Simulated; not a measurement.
# Amorphous Si (234 atoms): from LDA to hybrid functionals, part 2 of 2

Wanted: a ladder of functionals for amorphous Si (234 atoms) at one geometry.

Kohn-Sham DFT, PBE, PAW (set soft_2), plane waves.

The cell: 234 Si. The quench rate of 200 K/ps is orders of magnitude faster than experiment. The starting topology of bonds comes from the classical model. Only the Γ point is sampled, in a cell whose shortest periodic width is 17 Å.

So far. Step 3 (Functional r2SCAN (500 eV)): Forces differ from the reference by 71 meV/Å r.m.s., 28 % of their size; the pressure by -1.2 GPa. It took 3 min and 10 cycles; the reference's time can't be set against it, since the two runs asked for unlike analyses. Step 4 (Functional LDA): Forces differ from the reference by 26 meV/Å r.m.s., 10 % of their size; the pressure by -2.9 GPa.

## (5) Functional HSE06, support functions

HSE06 mixes in a quarter of exact exchange at short range, which counters self-interaction, at a higher cost. Besides, the basis becomes support functions.

This step: Kohn-Sham DFT, HSE06, PAW (set soft_2), localised support functions (medium).

Contents of input.yaml:

```yaml
crystal:
  lattice:
    - [16.9022, 0.0, 0.0]
    - [0.0, 16.9022, 0.0]
    - [0.0, 0.0, 16.9022]
  atoms:
    [... the 234 atom lines of step 2 ...]
kpoints:
  mp_grid: { grid: [1, 1, 1] }
hamiltonian:
  xc: hse06
scf:
  occupations: { method: gaussian, width: 0.05 }
  eigensolver: { kind: { support_functions: { accuracy: medium } } }
  mixing: { beta: 0.4 }
  max_iter: 150
output:
  forces: true
  stress: true
  populations: true
  dos:
    method: { smearing: { sigma: 0.08 } }
    de: 0.1
    projected: { site_lists: { Si: [Si] } }
```

Command:

```
$ dft run input.yaml --threads 8 --pin off --max-ram 15872MiB --backend cpu --events-out ev --progress --plain --runs-dir out
```

Numbers of over 12 decimals in the logs are rounded to 6 here.

The program printed:

```text
Warning: scf.eigensolver.kind.support_functions: disabling space-group detection — the functions' gradient is summed over unrotated k-points, so no spatial operation reduces the k-mesh or symmetrises the density; time reversal is kept, so that k and −k are solved as one point where they differ and the mesh holds both, and exact exchange and, on two spinor components, a DFT+U term hold to it where the run has them: [...]
settings of this run that can trade accuracy for cost: scf.eigensolver.kind.support_functions [...]
[...]
Crystal: 234 atoms, lattice volume = 4828.694 Å³
Basis set: ecut = 420 eV, 94341 PW (Γ), exchange–correlation on 240×240×240 points (8 copies of the dense FFT grid, shifted against one another)
Bands: 562, of which v1, the nominal top of the filled ones, is band 468 counted from 1 (467 counted from 0)
Symmetry: 1 space group operations
k-points: 1
[...]
Eigensolver: Support functions (medium, 72×72×72 points, laid for a spacing of at most 0.257060 Å, radius 4.452823 Å, 0 species' potentials softened for the grid, 1 wholly corrected for its errors in the mean over positions, 1 with the egg-box correction, [...]
[...]
Frozen-core exchange: fock
SCF iter   1: F=—  HF=-148751.324102 eV  |F-HF|=—  |Δ(HF+E_count)|=         —  Δρ=3.56e-2  dr2=7.43e1  ethr=1.00e-1
[...]
SCF iter  12: F=—  HF=-148790.415788 eV  |F-HF|=—  |Δ(HF+E_count)|=   1.94e-3  Δρ=8.83e-6  dr2=8.51e-6  ethr=5.02e-9  κ⁻¹=1.7e-6(r=8)
SCF iter  13: F=-148790.419329 eV  HF=-148790.419328 eV  |F-HF|=6.90e-7  |Δ(HF+E_count)|=   3.54e-3  Δρ=4.73e-6  dr2=2.48e-6  ethr=9.10e-10
No other occupation of the levels around the gap (0.049 eV) was tried. Of the excitations found among 13 occupied and 13 unoccupied levels over 0.66 eV the one that comes closest to being self-consistent, from an occupied level near Si atom 174 (71 % of it band 467) into an unoccupied one near Si atom 166 (70 % of it band 468), [...]
SCF 1 converged in 13 iterations: F = -148790.453042 eV  dr2 = 2.48e-6
[...]
output.dos: on the support functions the solved levels are converged up to 1.470 eV from the Fermi level, so that the curves end at 0.926 eV, below the run's highest bands: a larger scf.n_extra_bands or scf.max_iter (beside forces or a stress its default or more) can extend them
SCF converged after 13 iterations
Stability not checked: this state was not tested for a lower state beside it, because the mixer in use, unlike msr1, does not test its closes by its own steps (another_mixer; see scf.mixing.algorithm and scf.lower_state_search)
Free energy (F): -148790.453042 eV
Frozen-core exchange: fock
[...]
Internal energy: -148790.388468 eV  (E = F + TS)
E sigma→0 (E₀):  -148790.420755 eV
Entropy (-TS):   -0.064574 eV (-0.276 meV/atom)
Fermi energy:    6.188647 eV
[...]
Σ components = -148790.453042   (vs F -148790.453042, Δ=0.00e0)
Long-range exchange: its coarse grid errs by some 4.8e-3 eV a cell, by an estimate without the compensation charges of PAW files and what lies past its reach
--- Forces (eV/Å), atoms counted from 1 ---
  atom   1  Si     0.30537145    -0.30746365    -0.24343023
  atom   2  Si     0.11220839     0.24945164     0.00524487
  atom   3  Si    -0.15964388    -0.30409313     0.27847927
  atom   4  Si     0.04127264     0.25460683     0.11007280
[...]
atom 234  Si    -0.12485980    -0.32889236     0.31394030
  max |Σ_I F_I| component: 2.68e-3 eV/Å
--- Stress (GPa, compression-positive) ---
       -5.569553      -0.645035      -0.636972
       -0.645044      -5.881418       0.155306
       -0.636976       0.155301      -6.823055
  P = ⅓ Tr σ = -6.0913 GPa (-60.913 kbar)
--- Band table (eV) ---
[...]
guard bands above this table: 42 of the run's 562 bands (output.publish_guard_bands: true publishes all)
--- Löwdin populations: 234 sites ---
  site symbol       q [e]
     0     Si      3.9113
     1     Si      3.9718
     2     Si      3.8946
[...]
233     Si      3.9740
  spilling = 0.012351 (of n_electrons = 936.000000)
[...]
```

Elapsed: 14 min, on 8 threads of Arm Neoverse V2, shared host; peak memory 13 GiB.

The program notes that the band table was not solved further than the SCF left it and it switched symmetry off.

Keys that differ from the reference: hamiltonian.xc = "hse06", support_functions.accuracy = "medium", scf.max_iter = 150 and scf.mixing.beta = 0.4.

Forces differ from the reference by 86 meV/Å r.m.s., 34 % of their size; the pressure by -1.7 GPa. It took 14 min and 13 cycles; the reference's time can't be set against it, since the two runs asked for unlike analyses. The two runs also began from different starting densities, which bears on cycles and time.

## (6) Functional PBEsol

PBEsol restores the gradient expansion of exchange for slowly varying densities and usually gives shorter bonds in solids than PBE.

This step: Kohn-Sham DFT, PBEsol, PAW (set soft_2), plane waves.

input.yaml, the sections that differ from step 5:

```yaml
hamiltonian:
  xc: pbesol
scf:
  occupations: { method: gaussian, width: 0.05 }
output:
  forces: true
  stress: true
  populations: true
  dos:
    method: { smearing: { sigma: 0.08 } }
    de: 0.1
    projected: { site_lists: { Si: [Si] } }
  eigenvalues: true
# crystal, kpoints: as in step 5
```

The program printed:

```text
[...]
Crystal: 234 atoms, lattice volume = 4828.694 Å³
Basis set: ecut = 420 eV, 94341 PW (Γ), exchange–correlation on 240×240×240 points (8 copies of the dense FFT grid, shifted against one another)
Bands: 702, of which v1, the nominal top of the filled ones, is band 468 counted from 1 (467 counted from 0)
Symmetry: 1 space group operations
[...]
k-points: 1
[...]
SCF iter   1: F=—  HF=-145351.294857 eV  |F-HF|=—  |Δ(HF+E_count)|=         —  Δρ=3.67e-3  dr2=1.67e0  ethr=1.77e-3  ⟨swp⟩=6.0  Hψ=3272  notcnv=0  defer=103
[...]
SCF iter  10: F=—  HF=-145351.020744 eV  |F-HF|=—  |Δ(HF+E_count)|=   2.65e-7  Δρ=5.82e-7  dr2=1.13e-7  ethr=7.80e-11  ⟨swp⟩=2.0  Hψ=797  notcnv=0  defer=210
SCF iter  11: F=-145351.020744 eV  HF=-145351.020744 eV  |F-HF|=8.53e-9  |Δ(HF+E_count)|=   4.75e-8  Δρ=2.58e-7  dr2=2.35e-8  ethr=1.07e-11  ⟨swp⟩=18.0  Hψ=3904  notcnv=0
SCF 1 converged in 11 iterations: F = -145351.020744 eV  dr2 = 2.35e-8
[...]
SCF converged after 11 iterations
Free energy (F): -145351.020744 eV
[...]
Internal energy: -145350.913454 eV  (E = F + TS)
E sigma→0 (E₀):  -145350.967099 eV
Entropy (-TS):   -0.107291 eV (-0.459 meV/atom)
Fermi energy:    6.092124 eV
[...]
Σ components = -145351.020744   (vs F -145351.020744, Δ=0.00e0)
--- Forces (eV/Å), atoms counted from 1 ---
  atom   1  Si     0.17642483    -0.18601888    -0.20087235
  atom   2  Si     0.05849462     0.24878059    -0.04495514
  atom   3  Si    -0.11090705    -0.28490022     0.30628743
  atom   4  Si     0.00593402     0.30640905     0.02642188
[...]
atom 234  Si    -0.16741665    -0.28404508     0.19735193
  max |Σ_I F_I| component: 1.10e-5 eV/Å
--- Stress (GPa, compression-positive) ---
       -5.807484      -0.485305      -0.535998
       -0.485305      -6.010242       0.105059
       -0.535998       0.105059      -6.785656
  P = ⅓ Tr σ = -6.2011 GPa (-62.011 kbar)
--- Band table (eV) ---
[...]
--- Löwdin populations: 234 sites ---
  site symbol       q [e]
     0     Si      3.9159
     1     Si      3.9719
     2     Si      3.9043
[...]
233     Si      3.9718
  spilling = 0.012188 (of n_electrons = 936.000000)
```

It took 99 s on 8 threads; peak memory 7.5 GiB; 13 min of CPU time.

Forces differ from the reference by 16 meV/Å r.m.s., 6.3 % of their size; the pressure by -1.8 GPa.

## (7) All settings compared

Differences are against the plane-wave reference (Kohn-Sham DFT, PBE, PAW (set soft_2), plane waves), whose r.m.s. force component is 0.255 eV/Å. Times are for 8 threads of Arm Neoverse V2, shared host. The reference's time includes grids, which some other runs skip.

```csv
run,"Δ force, r.m.s. (meV/Å)",share of r.m.s. force (%),Δ pressure (GPa),cycles,time,host memory (GiB)
reference,-,-,-,10,99 s,7.5
functional r2SCAN (500 eV),71.3,27.9,-1.19,10,3 min,14
functional LDA,26.2,10.3,-2.89,10,93 s,7.0
"functional HSE06, support functions",86.4,33.9,-1.69,13,14 min,13
functional PBEsol,16.0,6.28,-1.80,11,99 s,7.5
```

## (8) What the reference run shows

With the settings judged, the reference run is read for its physics.

Neighbours are counted within 2.98 Å (Si-Si).

Length of the force by element and coordination:

```csv
element,coordination,atoms,mean length of the force (eV/Å),spread,least,most
Si,all,234,0.396,0.197,0.0371,1.09
Si,4,130,0.342,0.185,0.0371,0.881
Si,5,89,0.453,0.189,0.0872,0.985
Si,6,14,0.477,0.128,0.227,0.697
Si,7,1,1.09,0,1.09,1.09
```

The mean of these charges, 0.049 e, is only the charge that the projection spills.

Löwdin charges by element and coordination (they lack the spilled electrons, 0.049 e an atom on average):

```csv
element,coordination,atoms,mean charge (e),spread,least,most
Si,all,234,0.0491,0.0261,-0.0298,0.125
Si,4,130,0.0545,0.0228,-0.0298,0.125
Si,5,89,0.0396,0.0278,-0.0296,0.110
Si,6,14,0.0579,0.0272,0.019,0.106
Si,7,1,0.0671,0,0.0671,0.0671
```

Density of states as counts of states in windows of 1 eV (from the Fermi level), total and the larger projections:

```csv
from (eV),to (eV),total,Si p,Si s
-13,-12,2.0,0.1,1.9
-12,-11,34.0,8.0,25.8
-11,-10,44.2,14.1,29.9
-10,-9,78.7,27.0,51.3
-9,-8,63.4,22.9,40.1
-8,-7,67.0,27.9,38.7
-7,-6,64.5,32.0,32.1
-6,-5,65.2,39.1,25.6
-5,-4,77.5,59.8,17.0
-4,-3,112.5,98.4,13.0
-3,-2,137.7,124.9,11.0
-2,-1,106.7,95.4,9.1
-1,0,79.2,64.6,11.7
0,1,83.6,60.1,17.7
1,2,110.8,74.1,23.5
2,3,136.4,90.0,22.7
```

The curve was stored every 0.100 eV, coarse against its broadening of 0.08 eV, so these counts are rough.

The levels nearest the highest filled one (over half full), pooled over k-points and spins:

```csv
level less the highest filled one (eV),occupation
-0.117,2
-0.103,2.00
-0.0693,1.98
-0.0565,1.94
-0.0299,1.75
0,1.24
0.0297,0.592
0.0494,0.274
0.0648,0.126
0.071,0.088
0.0977,0.014
0.158,0
```

Valence density in the ac plane at fractional y = 0.070, with atoms of Si within 0.2 Å of it. It is the smooth field of the valence electrons, not physical close to the nuclei.

Ten even steps from '0' (0.01 e/Å³) to '9' (0.50 e/Å³), each cell a mean:
```
4665310001246764210013577632112356643111246764223
2455421112466556421125643564211223333223566675211
3445432223686359865568965797644345655778963377422
3322223345665567995589654467656778832587556787543
5321124666421113564466322357766555665543222345666
8643356997420001245553334679863211122223344444689
6555676566410000011112367436752110001235656643356
5433456886310000000001246557864321111246766532234
5421136997532111110000012344445666432223444333355
6431246645887655552100000001124699755321112235676
5422246645899842564100000000002366688642211224566
2211123443345787652100000000000123578864321111222
1110001111135899631000000000000011235687531000111
3210000001356447743333321111222222224699742101233
6531000012467557877645665555676543224567753113466
5752110001123333456634777864587421112357875446753
6643211000000000124565433566764210000135886677765
3332221100000000012332111236764210000024665665333
2223343211000000123321100135665421000123566532222
2235655654321111246753111247887531112355543211111
1246755887644333564465311235775321124763464210001
4578865444433334674477421122333222346864586422223
5357631111122333444554322111112345567665555444568
5467420000123333211122343211012468865321224444567
```
Columns run along a (16.9 Å), rows up along c (16.9 Å). Atoms in or near the plane, at fractional coordinates: Si at (0.49, 0.92), Si at (0.80, 0.12), Si at (0.38, 0.12), Si at (0.73, 0.84), Si at (0.87, 0.90), Si at (0.30, 0.55), Si at (0.28, 0.41), Si at (0.27, 0.90), Si at (0.38, 0.82), Si at (0.41, 0.36), Si at (0.53, 0.71), Si at (0.17, 0.58), Si at (0.02, 0.04).

Electrostatic potential energy in the ac plane at fractional y = 0.070, with atoms of Si within 0.2 Å of it. With pseudopotentials it is smooth inside the atoms' cores, unlike the true potential.

Ten even steps from '0' (-45 eV) to '9' (10 eV), each cell a mean:
```
8889999999998889999999876789999998889999998889999
9888899999862115899998300058999999999999742258999
9877899999861015888888622378888998744588710027999
9999999888888788841137888987535788300058876688889
9999999888899999730027999997546899754589999998668
8889987678999999987789998767889999999999888998888
6679873025899999999999984001689999999997424789987
8899986457999999999999985223789999999997424789998
8999998777899999999999999889998888899999888999988
5899986101588754589999999999999875457999999998754
7899986212588400058999999999999974347899999999866
9999999888998744579999999999999998888777899999999
9999999999998777899999999999999999998777899999999
9999999999973003799888999999999999999877899999999
5799999999984114787322589876678999999754589999754
0589999999999889996200488730148999999877788998500
6899999999999999998777899865578999999999754688865
9999999999999999999999999998889999999998631379999
9999999999999999999999999986436899999999877899999
9998644689999999987789999986446899999987889999999
9998411488888999730027999999888999998620148999999
7778877899988999731137999999999999998620148999998
1004899999999999988889999999999987678888889889985
2125899999999999999999999999999986567999999888986
```
Columns run along a (16.9 Å; values clipped at the 3rd and 97th percentile), rows up along c (16.9 Å). Atoms in or near the plane, at fractional coordinates: Si at (0.49, 0.92), Si at (0.80, 0.12), Si at (0.38, 0.12), Si at (0.73, 0.84), Si at (0.87, 0.90), Si at (0.30, 0.55), Si at (0.28, 0.41), Si at (0.27, 0.90), Si at (0.38, 0.82), Si at (0.41, 0.36), Si at (0.53, 0.71), Si at (0.17, 0.58), Si at (0.02, 0.04).

Löwdin charges run from -0.03 to +0.13 e, about a mean that is the spilled charge alone. Within 0.4 eV of the Fermi level the largest share is Si p (81 % of the projected weight).

## (9) Local order

These statistics describe the geometry on which the runs were made.

Density 2.26 g/cm³, 20.64 Å³ an atom.

Pair distribution function in bins of 0.1 Å:

```csv
r (Å),total
2.25,0.00
2.35,2.76
2.45,5.10
2.55,2.21
2.65,0.92
2.75,0.39
2.85,0.33
2.95,0.26
3.05,0.28
3.15,0.45
3.25,0.69
3.35,0.75
3.45,0.49
3.55,0.61
3.65,1.27
3.75,1.57
3.85,1.75
3.95,1.83
4.05,1.61
4.15,1.41
4.25,1.10
4.35,1.02
4.45,1.01
4.55,0.75
4.65,0.79
4.75,0.79
4.85,0.81
4.95,0.88
5.05,0.84
5.15,0.82
5.25,0.93
5.35,0.91
5.45,0.91
5.55,0.92
5.65,1.11
5.75,1.00
5.85,1.10
5.95,1.06
6.05,1.11
6.15,1.09
6.25,1.10
6.35,0.90
6.45,0.93
6.55,0.95
```

Bonds by pair of elements; cutoffs follow the first minimum of g(r), held within bounds set by covalent radii, and pairs that aren't listed don't count as bonded:

```csv
pair A-B,cutoff (Å),bonds,mean length (Å),spread (Å),shortest (Å),B about A,A about B
Si-Si,2.98,528,2.50,0.138,2.32,4.51,4.51
```

How many atoms have how many bonded neighbours:

```csv
element,mean,4,5,6,7
Si,4.51,130,89,14,1
```

The first maximum of g(r) stands at about 2.4 Å. Counting bonds as in the table, 56 % of Si atoms have 4 bonded neighbours.

Local excerpt of 12 atoms (numbers count through the whole input) about Si172, which has 6 bonded neighbours where the commonest count for Si is 4; x, y, z are measured from there.

```csv
atom,x,y,z,distance (Å),bonds,Löwdin charge (e),Fx,Fy,Fz (eV/Å)
Si172,0.00,0.00,0.00,0.00,6,0.09,-0.30,0.50,-0.10
Si75,-1.10,0.47,-2.14,2.45,5,0.01,-0.14,0.16,-0.24
Si89,-1.43,1.96,1.05,2.64,5,0.04,0.02,-0.48,-0.60
Si51,-0.26,-1.58,2.21,2.73,5,0.03,-0.06,0.13,0.16
Si228,2.12,1.51,-0.87,2.75,6,0.03,0.09,0.11,0.24
Si212,1.45,1.85,1.61,2.85,6,0.08,-0.13,-0.51,0.12
Si112,2.00,-1.79,-1.16,2.92,5,0.04,0.35,-0.44,0.03
Si205,-2.36,-1.84,0.92,3.13,5,0.00,0.49,0.16,0.17
Si171,1.52,-2.70,1.07,3.27,4,0.06,0.01,0.08,-0.04
Si48,0.23,0.51,3.27,3.32,4,0.10,0.26,0.39,-0.33
Si201,0.46,-1.34,-3.01,3.33,5,0.06,-0.12,0.12,-0.15
Si74,-3.27,0.71,0.00,3.35,5,0.06,-0.02,-0.10,-0.34
```

The column of bonds counts only the pairs Si-Si within 2.98 Å; other neighbours, such as metal atoms beside each other in a compound, aren't counted, and periodic images can show an atom twice.

## (10) Outcome

```yaml
free_energy_per_atom: -635.4584 eV/atom
pressure: -4.398 GPa
r_m_s_force_component: 0.2552 eV/Å
wall_time_of_the_5_dft_runs: 21 min
```

**Reading.** Changes of model move the forces as follows: functional PBEsol (6.3 %), functional LDA (10 %), functional r2SCAN (500 eV) (28 %) and functional HSE06, support functions (34 %).

7 levels are partly filled, by over 2 % (at Γ alone): at this level the cell shows no clear gap. Levels of broken or missing bonds inside a gap of the host would look the same. Counting bonds as in the table, 56 % of Si atoms have 4 bonded neighbours.

Caveats: The geometry was minimised with a classical potential after classical dynamics and isn't relaxed at this level: its force components are 0.26 eV/Å r.m.s. The pressure of -4.4 GPa belongs to a cell and atoms that aren't relaxed at this level.

Calculation beside experiment:

```csv
quantity,measured,this cell,difference,method of the measurement
number of Si about Si,3.9,4.51,+15.7 %,X-ray diffraction
```

The cell differs from the measured neighbour counts by up to 15.7 %. The network comes from the model that made the cell; DFT did not move the atoms, so distances and counts test that model. Our coordination numbers hang on a cutoff, and experiments count neighbours in their own ways.

[Logs are printed without paths, hosts, clocks, repeated set-up lines and the standing remarks that a program may print on its own settings, such as how far it seeks lower states.]

[Hosts, paths, dates, database ids (printed as entryN), source tags and the programs' standing remarks are cut or masked in the printed files.]
